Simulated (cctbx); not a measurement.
## A crystallographic session in cctbx: Li3Mn4CdS8

Library: cctbx 2025.11. The data are simulated by the first script.

## 1. Simulate the data

run.py:

```python
from cctbx import adptbx, crystal, miller, sgtbx, xray
from cctbx.array_family import flex
from iotbx.shelx import hklf
from scitbx import matrix
import scitbx.random

cs = crystal.symmetry(unit_cell=(12.4442, 7.459, 7.498, 90, 126.2612, 90), space_group_symbol='Hall: -C 2y')  # C2/m
atoms = [  # label, site, U (iso, or U11 U22 U33 U12 U13 U23 in A^2), occupancy
    ("Cd1", (0, 0.5, 0), (0.0106, 0.0101, 0.0113, 0.0000, 0.0068, 0.0000), 1),
    ("Mn1", (0.75, 0.75, 0.5), (0.0152, 0.0075, 0.0124, 0.0014, 0.0088, 0.0026), 1),
    ("Mn2", (0, 0, 0), (0.0142, 0.0109, 0.0160, 0.0000, 0.0108, 0.0000), 1),
    ("Mn3", (0.5, 0, 0.5), (0.0171, 0.0134, 0.0215, 0.0000, 0.0138, 0.0000), 1),
    ("S1", (0.7388, 0, 0.2831), (0.0186, 0.0162, 0.0126, 0.0000, 0.0098, 0.0000), 1),
    ("S2", (0.9891, 0.7512, 0.7403), (0.0174, 0.0199, 0.0096, 0.0017, 0.0058, -0.0017), 1),
    ("S3", (0.2579, 0, 0.2402), (0.0143, 0.0133, 0.0135, 0.0000, 0.0074, 0.0000), 1),
    ("Li1", (0.75, 0.75, 0), (0.0191, 0.0168, 0.0175, 0.0006, 0.0116, -0.0022), 1),
    ("Li2", (0, 0, 0.5), (0.0323, 0.0306, 0.0256, 0.0000, 0.0175, 0.0000), 1),
]
xs = xray.structure(crystal_symmetry=cs)
for label, site, u, occ in atoms:
    u = adptbx.u_cif_as_u_star(cs.unit_cell(), u) if isinstance(u, tuple) else u
    xs.add_scatterer(xray.scatterer(label, site=site, u=u, occupancy=occ))
xs.set_inelastic_form_factors(0.71073, "sasaki")
xs.show_summary()
p1 = xs.expand_to_p1()
ms = miller.build_set(p1, anomalous_flag=True, d_min=0.75)
flex.set_random_seed(108769)
scitbx.random.set_random_seed(108769)
ms = ms.select(flex.random_double(ms.size()) < 0.8)
i = ms.structure_factors_from_scatterers(p1, algorithm="direct").f_calc().as_intensity_array().data()
i = i * 20000 / flex.max(i)
sig = flex.sqrt(i + flex.pow2(0.03 * i) + 2 ** 2)
noise = scitbx.random.variate(scitbx.random.normal_distribution())(i.size())
data = ms.array(data=i + sig * noise, sigmas=sig).set_observation_type_xray_intensity()
with open("data.hkl", "w") as f:
    data.export_as_shelx_hklf(f)
print("reflections written:", data.size(), " <I/sigma> = %.1f" % flex.mean(data.data() / data.sigmas()))
for h, a, b in list(data.sort("data"))[:12]:
    print("%4d%4d%4d %9.1f %7.1f" % (h + (a, b)))
```

```console
$ python run.py
```

```text
Number of scatterers: 9
At special positions: 8
Unit cell: (12.4442, 7.459, 7.498, 90, 126.261, 90)
Space group: C 1 2/m 1 (No. 12)
reflections written: 4401  <I/sigma> = 5.3
   2   2  -2   20778.9   616.4
  -2   2   2   20716.8   616.4
   2  -2  -2   19960.6   616.4
  -2  -2   2   19369.5   616.4
  -4   0   0   19011.7   585.2
   4   0   0   18433.7   585.2
   2   2   2   14088.9   420.8
  -2   2  -2   13477.8   420.8
   2  -2   2   13402.4   420.8
   6  -2  -2   12284.8   379.2
   6   2  -2   12214.5   379.2
  -6  -2   2   12061.8   379.2
```

Run time: 0.24 s on 1 thread of Arm Neoverse V2 (shared host), peak memory 0.07 GiB.

## 2. Refinement (right model, isotropic)

run.py:

```python
import math
from cctbx import adptbx, crystal, maptbx, sgtbx, xray
from cctbx.array_family import flex
from cctbx.xray import observations
from iotbx.shelx import hklf
from scitbx.lstbx import normal_eqns_solving
from smtbx import absolute_structure, utils
from smtbx.refinement import constraints, least_squares

cs = crystal.symmetry(unit_cell=(12.4442, 7.459, 7.498, 90, 126.2612, 90), space_group_symbol='Hall: -C 2y')  # C2/m
atoms = [  # label, site, U (iso, or U11 U22 U33 U12 U13 U23 in A^2), occupancy
    ("Cd1", (0, 0.5, 0), 0.0200, 1),
    ("Mn1", (0.75, 0.75, 0.5), 0.0200, 1),
    ("Mn2", (0, 0, 0), 0.0200, 1),
    ("Mn3", (0.5, 0, 0.5), 0.0200, 1),
    ("S1", (0.7355, 0, 0.2756), 0.0200, 1),
    ("S2", (0.9841, 0.7524, 0.7264), 0.0200, 1),
    ("S3", (0.2642, 0, 0.2439), 0.0200, 1),
    ("Li1", (0.75, 0.75, 0), 0.0200, 1),
    ("Li2", (0, 0, 0.5), 0.0200, 1),
]
xs = xray.structure(crystal_symmetry=cs)
for label, site, u, occ in atoms:
    u = adptbx.u_cif_as_u_star(cs.unit_cell(), u) if isinstance(u, tuple) else u
    xs.add_scatterer(xray.scatterer(label, site=site, u=u, occupancy=occ))
xs.set_inelastic_form_factors(0.71073, "sasaki")
raw = hklf.reader(file_name="data.hkl").as_miller_arrays(crystal_symmetry=cs, anomalous=True)[0]
merged = raw.eliminate_sys_absent().merge_equivalents()
fo2 = merged.array().set_observation_type_xray_intensity()
print("Rint %.3f, %d unique reflections to %.2f A" % (merged.r_int(), fo2.size(), fo2.d_min()))
for sc in xs.scatterers():
    sc.flags.set_grad_site(True)
    sc.flags.set_grad_u_aniso(sc.flags.use_u_aniso())
    sc.flags.set_grad_u_iso(sc.flags.use_u_iso())
obs = fo2.as_xray_observations()
extra = {}
rep = constraints.reparametrisation(xs, [], utils.connectivity_table(xs), **extra)
ls = least_squares.crystallographic_ls(obs, rep, weighting_scheme=least_squares.mainstream_shelx_weighting(a=0, b=0))
print("cycle     R1     wR2    GooF  max shift (A)")
for cycle in range(8):
    ls.build_up()
    r1, wr2, goof = ls.r1_factor(cutoff_factor=2)[0], ls.wR2(), ls.goof()
    old = xs.sites_cart()
    normal_eqns_solving.levenberg_marquardt_iterations(ls, n_max_iterations=3, tau=1e-06, step_threshold=1e-7)
    big = flex.max((xs.sites_cart() - old).norms())
    print("%4d %7.4f %7.4f %7.3f %9.5f" % (cycle + 1, r1, wr2, goof, big))
    ls.build_up(objective_only=True)
    if abs(ls.wR2() - wr2) < 5e-5 and big < 5e-4:
        break
ls.build_up()
print("final R1 %.4f wR2 %.4f GooF %.3f  parameters %d  data/parameter %.1f" % (ls.r1_factor(cutoff_factor=2)[0], ls.wR2(), ls.goof(), ls.n_parameters, fo2.size() / ls.n_parameters))
cov = ls.covariance_matrix_and_annotations()
su = dict(zip(cov.annotations, (math.sqrt(max(v, 0)) for v in cov.matrix.matrix_packed_u_diagonal())))
a2 = cs.unit_cell().reciprocal_parameters()[0] ** -2
print("atom        x        y        z      Ueq    occ   su(xyz)  su(Uiso or U11)")
for sc in xs.scatterers():
    s = max(su.get(sc.label + k, 0) for k in (".x", ".y", ".z"))
    npd = "" if sc.is_positive_definite_u(cs.unit_cell()) else "  NPD"
    print("%-5s %8.5f %8.5f %8.5f %8.4f %6.3f %8.5f %7.4f%s" % ((sc.label,) + sc.site + (sc.u_iso_or_equiv(cs.unit_cell()), sc.occupancy, s, su.get(sc.label + ".uiso", su.get(sc.label + ".u11", 0) * a2), npd)))
fo = fo2.f_sq_as_f()
fc = fo.structure_factors_from_scatterers(xs, algorithm="direct").f_calc()
diff = fo.f_obs_minus_f_calc(1 / math.sqrt(ls.scale_factor()), fc).average_bijvoet_mates()
m = diff.fft_map(symmetry_flags=maptbx.use_space_group_symmetry, resolution_factor=0.25).apply_volume_scaling()
print("difference map: max %.2f min %.2f rms %.2f" % (m.statistics().max(), m.statistics().min(), m.statistics().sigma()))
peaks = m.peak_search(parameters=maptbx.peak_search_parameters(min_distance_sym_equiv=0.6, max_clusters=6)).all()
near = xs.closest_distances(peaks.sites(), distance_cutoff=4)
sps = cs.special_position_settings(min_distance_sym_equiv=0.5)
for k, (x, h) in enumerate(zip(peaks.sites(), peaks.heights())):
    ss = sps.site_symmetry(x)
    print("Q%-3d %7.4f %7.4f %7.4f %4d %7.2f  %.2f A from %s" % ((k + 1,) + tuple(t % 1 for t in ss.exact_site()) + (ss.multiplicity(), h, near.smallest_distances[k], xs.scatterers()[near.i_seqs[k]].label)))
```

```console
$ python run.py
```

```text
Rint 0.029, 742 unique reflections to 0.75 A
cycle     R1     wR2    GooF  max shift (A)
   1  0.1715  0.3868   8.561   0.08599
   2  0.0413  0.1056   2.338   0.00011
final R1 0.0413 wR2 0.1056 GooF 2.338  parameters 16  data/parameter 46.4
atom        x        y        z      Ueq    occ   su(xyz)  su(Uiso or U11)
Cd1    0.00000  0.50000  0.00000   0.0109  1.000  0.00000  0.0002
Mn1    0.75000  0.75000  0.50000   0.0116  1.000  0.00000  0.0003
Mn2    0.00000  0.00000  0.00000   0.0127  1.000  0.00000  0.0004
Mn3    0.50000  0.00000  0.50000   0.0163  1.000  0.00000  0.0004
S1     0.73881  0.00000  0.28265   0.0152  1.000  0.00030  0.0004
S2     0.98934  0.75110  0.74054   0.0163  1.000  0.00022  0.0003
S3     0.25791  0.00000  0.23982   0.0142  1.000  0.00030  0.0004
Li1    0.75000  0.75000  0.00000   0.0175  1.000  0.00000  0.0026
Li2    0.00000  0.00000  0.50000   0.0431  1.000  0.00000  0.0066
difference map: max 2.09 min -2.13 rms 0.24
Q1    0.0371  0.5000  0.5776    4    2.13  0.48 A from Mn3
Q2    0.0415  0.2854  0.2521    8    1.84  0.50 A from S2
Q3    0.2104  0.2323  0.4427    8    1.75  0.44 A from Mn1
Q4    0.0129  0.1998  0.7299    8    1.70  0.50 A from S2
Q5    0.0408  0.0000  0.0791    4    1.64  0.50 A from Mn2
Q6    0.0000  0.5000  0.0000    2    1.14  0.00 A from Cd1
```

Time: 0.4 s.

## 3. Refinement (right model, anisotropic)

run.py, as its changes from the last script of this kind:

```diff
@@ -12,9 +12,9 @@
-    ("Cd1", (0, 0.5, 0), 0.0200, 1),
-    ("Mn1", (0.75, 0.75, 0.5), 0.0200, 1),
-    ("Mn2", (0, 0, 0), 0.0200, 1),
-    ("Mn3", (0.5, 0, 0.5), 0.0200, 1),
-    ("S1", (0.7355, 0, 0.2756), 0.0200, 1),
-    ("S2", (0.9841, 0.7524, 0.7264), 0.0200, 1),
-    ("S3", (0.2642, 0, 0.2439), 0.0200, 1),
-    ("Li1", (0.75, 0.75, 0), 0.0200, 1),
-    ("Li2", (0, 0, 0.5), 0.0200, 1),
+    ("Cd1", (0, 0.5, 0), 0.0109, 1),
+    ("Mn1", (0.75, 0.75, 0.5), 0.0116, 1),
+    ("Mn2", (0, 0, 0), 0.0127, 1),
+    ("Mn3", (0.5, 0, 0.5), 0.0163, 1),
+    ("S1", (0.73881, 0, 0.28265), 0.0152, 1),
+    ("S2", (0.98934, 0.7511, 0.74054), 0.0163, 1),
+    ("S3", (0.25791, 0, 0.23982), 0.0142, 1),
+    ("Li1", (0.75, 0.75, 0), 0.0175, 1),
+    ("Li2", (0, 0, 0.5), 0.0431, 1),
@@ -26,0 +27 @@
+xs.convert_to_anisotropic()
```

```console
$ python run.py
```

```text
Rint 0.029, 742 unique reflections to 0.75 A
cycle     R1     wR2    GooF  max shift (A)
   1  0.0412  0.1056   2.393   0.00366
   2  0.0170  0.0407   0.922   0.00000
final R1 0.0170 wR2 0.0407 GooF 0.922  parameters 49  data/parameter 15.1
atom        x        y        z      Ueq    occ   su(xyz)  su(Uiso or U11)
Cd1    0.00000  0.50000  0.00000   0.0103  1.000  0.00000  0.0001
Mn1    0.75000  0.75000  0.50000   0.0113  1.000  0.00000  0.0002
Mn2    0.00000  0.00000  0.00000   0.0125  1.000  0.00000  0.0003
Mn3    0.50000  0.00000  0.50000   0.0159  1.000  0.00000  0.0003
S1     0.73873  0.00000  0.28300   0.0155  1.000  0.00013  0.0003
S2     0.98903  0.75117  0.74027   0.0170  1.000  0.00008  0.0002
S3     0.25768  0.00000  0.23998   0.0140  1.000  0.00012  0.0003
Li1    0.75000  0.75000  0.00000   0.0175  1.000  0.00000  0.0026
Li2    0.00000  0.00000  0.50000   0.0295  1.000  0.00000  0.0050
difference map: max 0.49 min -0.50 rms 0.11
Q1    0.0825  0.5000  0.5744    4    0.49  0.83 A from Mn3
Q2    0.1974  0.0000  0.7600    4    0.45  1.02 A from S1
Q3    0.2542  0.1718  0.2398    8    0.43  1.28 A from S3
Q4    0.1392  0.3993  0.9023    8    0.41  1.58 A from Li1
Q5    0.1215  0.0000  0.7252    4    0.38  1.46 A from Li2
Q6    0.1759  0.5000  0.6989    4    0.36  0.67 A from S3
```

Time: 0.39 s.

## 4. Refinement

run.py, as its changes from the last script of this kind:

```diff
@@ -26 +26 @@
-xs.set_inelastic_form_factors(0.71073, "sasaki")
+# no anomalous dispersion
@@ -41 +41 @@
-for cycle in range(8):
+for cycle in range(12):
```

```console
$ python run.py
```

```text
Rint 0.029, 742 unique reflections to 0.75 A
cycle     R1     wR2    GooF  max shift (A)
   1  0.0501  0.1269   2.875   0.00377
   2  0.0198  0.0467   1.058   0.00001
final R1 0.0198 wR2 0.0467 GooF 1.058  parameters 49  data/parameter 15.1
atom        x        y        z      Ueq    occ   su(xyz)  su(Uiso or U11)
Cd1    0.00000  0.50000  0.00000   0.0117  1.000  0.00000  0.0002
Mn1    0.75000  0.75000  0.50000   0.0094  1.000  0.00000  0.0002
Mn2    0.00000  0.00000  0.00000   0.0106  1.000  0.00000  0.0003
Mn3    0.50000  0.00000  0.50000   0.0140  1.000  0.00000  0.0004
S1     0.73873  0.00000  0.28306   0.0142  1.000  0.00014  0.0004
S2     0.98901  0.75120  0.74027   0.0158  1.000  0.00009  0.0003
S3     0.25775  0.00000  0.23992   0.0130  1.000  0.00014  0.0004
Li1    0.75000  0.75000  0.00000   0.0175  1.000  0.00000  0.0031
Li2    0.00000  0.00000  0.50000   0.0300  1.000  0.00000  0.0058
difference map: max 0.69 min -0.63 rms 0.14
Q1    0.0000  0.5000  0.5000    2    0.69  0.00 A from Mn3
Q2    0.2500  0.2500  0.5000    4    0.62  0.00 A from Mn1
Q3    0.0000  0.0000  0.0000    2    0.55  0.00 A from Mn2
Q4    0.2534  0.0000  0.2427    4    0.45  0.07 A from S3
Q5    0.1475  0.3838  0.9022    8    0.43  1.43 A from Li1
Q6    0.2061  0.0000  0.7703    4    0.43  0.98 A from S1
```

Time: 0.41 s.

This run holds a fault made on purpose: anomalous dispersion left out.

## 5. Refinement

run.py, as its changes from the last script of this kind:

```diff
@@ -26 +26 @@
-# no anomalous dispersion
+xs.set_inelastic_form_factors(0.71073, "sasaki")
@@ -29 +29 @@
-merged = raw.eliminate_sys_absent().merge_equivalents()
+merged = raw.eliminate_sys_absent().resolution_filter(d_min=1.6).merge_equivalents()
```

```console
$ python run.py
```

```text
Rint 0.024, 79 unique reflections to 1.61 A
cycle     R1     wR2    GooF  max shift (A)
   1  0.0182  0.0469   2.026   0.00740
   2  0.0077  0.0191   0.827   0.00010
final R1 0.0076 wR2 0.0191 GooF 0.827  parameters 49  data/parameter 1.6
atom        x        y        z      Ueq    occ   su(xyz)  su(Uiso or U11)
Cd1    0.00000  0.50000  0.00000   0.0102  1.000  0.00000  0.0030
Mn1    0.75000  0.75000  0.50000   0.0114  1.000  0.00000  0.0061  NPD
Mn2    0.00000  0.00000  0.00000   0.0123  1.000  0.00000  0.0066
Mn3    0.50000  0.00000  0.50000   0.0142  1.000  0.00000  0.0079
S1     0.73900  0.00000  0.28309   0.0130  1.000  0.00059  0.0077
S2     0.98908  0.75152  0.74111   0.0168  1.000  0.00041  0.0078
S3     0.25741  0.00000  0.23946   0.0142  1.000  0.00055  0.0109
Li1    0.75000  0.75000  0.00000  -0.0050  1.000  0.00000  0.0557  NPD
Li2    0.00000  0.00000  0.50000   0.0071  1.000  0.00000  0.0640  NPD
difference map: max 0.09 min -0.08 rms 0.02
Q1    0.2086  0.0000  0.9600    4    0.09  1.80 A from S3
Q2    0.1553  0.1270  0.2942    8    0.07  1.57 A from Mn1
Q3    0.1266  0.3036  0.5894    8    0.06  1.92 A from S3
Q4    0.1562  0.5000  0.9500    4    0.06  2.06 A from S1
Q5    0.0938  0.5000  0.9000    4    0.04  1.72 A from Cd1
Q6    0.1875  0.3000  0.1500    8    0.04  1.70 A from S1
```

Time: 0.4 s.

This run holds a fault made on purpose: data cut at low resolution.

## 6. Refinement

run.py, as its changes from the last script of this kind:

```diff
@@ -20,0 +21 @@
+    ("Li3", (0.705, 0.546, 0.538), 0.0300, 1),
@@ -27 +27,0 @@
-xs.convert_to_anisotropic()
@@ -29 +29 @@
-merged = raw.eliminate_sys_absent().resolution_filter(d_min=1.6).merge_equivalents()
+merged = raw.eliminate_sys_absent().merge_equivalents()
```

```console
$ python run.py
```

```text
Rint 0.029, 742 unique reflections to 0.75 A
cycle     R1     wR2    GooF  max shift (A)
   1  0.0667  0.1693   3.759   0.15686
   2  0.0441  0.1118   2.482   1.24902
   3  0.0416  0.1060   2.353   0.43082
   4  0.0416  0.1059   2.351   0.32767
   5  0.0417  0.1059   2.350   0.52528
   6  0.0416  0.1058   2.348   0.31979
   7  0.0415  0.1058   2.347   0.09177
   8  0.0415  0.1058   2.347   0.02035
   9  0.0415  0.1058   2.347   0.00475
  10  0.0415  0.1058   2.347   0.00661
  11  0.0415  0.1058   2.347   0.00424
  12  0.0415  0.1058   2.347   0.00499
final R1 0.0415 wR2 0.1058 GooF 2.347  parameters 20  data/parameter 37.1
atom        x        y        z      Ueq    occ   su(xyz)  su(Uiso or U11)
Cd1    0.00000  0.50000  0.00000   0.0109  1.000  0.00000  0.0002
Mn1    0.75000  0.75000  0.50000   0.0116  1.000  0.00000  0.0003
Mn2    0.00000  0.00000  0.00000   0.0127  1.000  0.00000  0.0004
Mn3    0.50000  0.00000  0.50000   0.0162  1.000  0.00000  0.0004
S1     0.73882  0.00000  0.28265   0.0151  1.000  0.00031  0.0004
S2     0.98935  0.75110  0.74054   0.0163  1.000  0.00022  0.0003
S3     0.25791  0.00000  0.23981   0.0142  1.000  0.00030  0.0004
Li1    0.75000  0.75000  0.00000   0.0175  1.000  0.00000  0.0027
Li2    0.00000  0.00000  0.50000   0.0430  1.000  0.00000  0.0066
Li3    0.85987  0.75365  0.75109   1.0000  1.000  0.05452  0.3924
difference map: max 2.14 min -2.17 rms 0.25
Q1    0.0371  0.5000  0.5775    4    2.19  0.48 A from Mn3
Q2    0.0412  0.2856  0.2522    8    1.82  0.50 A from S2
Q3    0.0130  0.1998  0.7298    8    1.71  0.51 A from S2
Q4    0.2105  0.2324  0.4432    8    1.70  0.44 A from Mn1
Q5    0.0407  0.0000  0.0788    4    1.65  0.50 A from Mn2
Q6    0.0000  0.5000  0.0000    2    1.18  0.00 A from Cd1
```

Run time: 0.91 s on 1 thread of Arm Neoverse V2, with other jobs on the host, peak memory 0.09 GiB.

This run holds a fault made on purpose: spurious atom: Li3.

[Logs are printed without paths, hosts, clocks, repeated set-up lines and the standing remarks that a program may print on its own settings, such as how far it seeks lower states.]
